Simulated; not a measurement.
## F-terminated Sn(111) slab, 1 bilayer: vibrational entropy S against temperature, fitted and tested on a withheld row

System: F-terminated Sn(111) slab, 1 bilayer, 2 F and 2 Sn in the cell. Cell as run: a = 5.021, b = 5.021, c = 33.474 Å, angles 90.0, 90.0, 120.0°, 4 atoms. From the study “F-terminated Sn(111) slab, 1 bilayer: phonons and vibrational spectra”.

Method: DFT PBE, scalar-relativistic, plane waves, PAW; PAW set soft_1. Settings shared by all rows: cutoff 420 eV, 12×12×1 k-mesh, 3×3×1 q-mesh, Methfessel-Paxton occupations, smearing width 0.2 eV, PAW set soft 1. Values taken over the cell's volume include its vacuum. The program's warnings: eigensolver not converged, phonon interpolation lacks dipole term and symmetry narrowed by fft grid. In a sheet or slab the interpolated bending branch near Γ is rough, since the rotational sum rule isn't imposed. Spin-orbit coupling is left out, which can matter for the heavy elements here. A phonon run warned that its eigensolver left some bands unconverged in a pass. The starting cell was built on a prototype and not taken from a measurement. These are harmonic frequencies at zero temperature: anharmonic shifts, linewidths and thermal expansion are left out.

Harmonic thermodynamic functions per atom, from the density of states. Interpolated from a 3×3×1 q mesh.

Computed values, one withheld:

```csv
temperature (K),vibrational entropy S (J/mol-atom/K)
0,0.00
100,24.51
200,38.12
300,47.04
400,53.71
500,59.02
600,63.42
700,67.17
800,70.44
900,73.33
1000,?
```

**Question.** Choose a law, fit it, and give the withheld vibrational entropy S (temperature = 1000 K).

**Law.** At high temperature the harmonic entropy is S = 3R [ln(T/θ₀) + 1] + b/T², with kθ₀ the geometric mean of ħω, so S − 3R ln T is a straight line in 1/T² (3R = 24.943 J/(mol K), T in K). Only rows from 300 K up are used. In symbols, S − 3R ln T = c0 + c1 (10⁴/T²), with vibrational entropy S in J/mol-atom/K.

**Fit.** Least squares on 7 rows: the means are 0.0413953 for 10⁴/T² and -95.9974 for S − 3R ln T; the sums about the means are Sxx = 0.00744136 and Sxy = 0.083643. So c1 = Sxy/Sxx = 11.2403 and c0 = -95.9974 − c1 × 0.0413953 = -96.4627.

```csv
temperature (K),10⁴/T²,S − 3R ln T,computed,fit,computed − fit
300,0.11111,-95.2317,47.04,47.058,-0.018
400,0.0625,-95.7375,53.71,53.687,0.023
500,0.04,-95.9935,59.02,59.000,0.020
600,0.027778,-96.1412,63.42,63.411,0.009
700,0.020408,-96.2362,67.17,67.173,-0.003
800,0.015625,-96.2969,70.44,70.450,-0.010
900,0.012346,-96.3449,73.33,73.351,-0.021
```

The intercept is 3R (1 − ln θ₀), so θ₀ = exp(1 − c0/3R) = 130 K, or 90.3 cm⁻¹.

**Prediction.** At temperature = 1000 K, 10⁴/T² = 0.01, the fit gives S − 3R ln T = -96.3503, so the law predicts 75.953 J/mol-atom/K. The computed value is 75.93 J/mol-atom/K, 0.023 below the prediction (under 0.1 % of it). The row lies beyond the fitted rows, so this is an extrapolation.

Cost of the run (DFPT phonons, PBE, SnF, 4 atoms, k-mesh 12×12×1, cutoff 420 eV, q-mesh 3×3×1): 17 min of wall time on 4 threads of Arm Neoverse V1, shared host.

[Logs are printed without paths, hosts, clocks, repeated set-up lines and the standing remarks that a program may print on its own settings, such as how far it seeks lower states.]

[Hosts, paths, dates, database ids (printed as entryN), source tags and the programs' standing remarks are cut or masked in the printed files.]
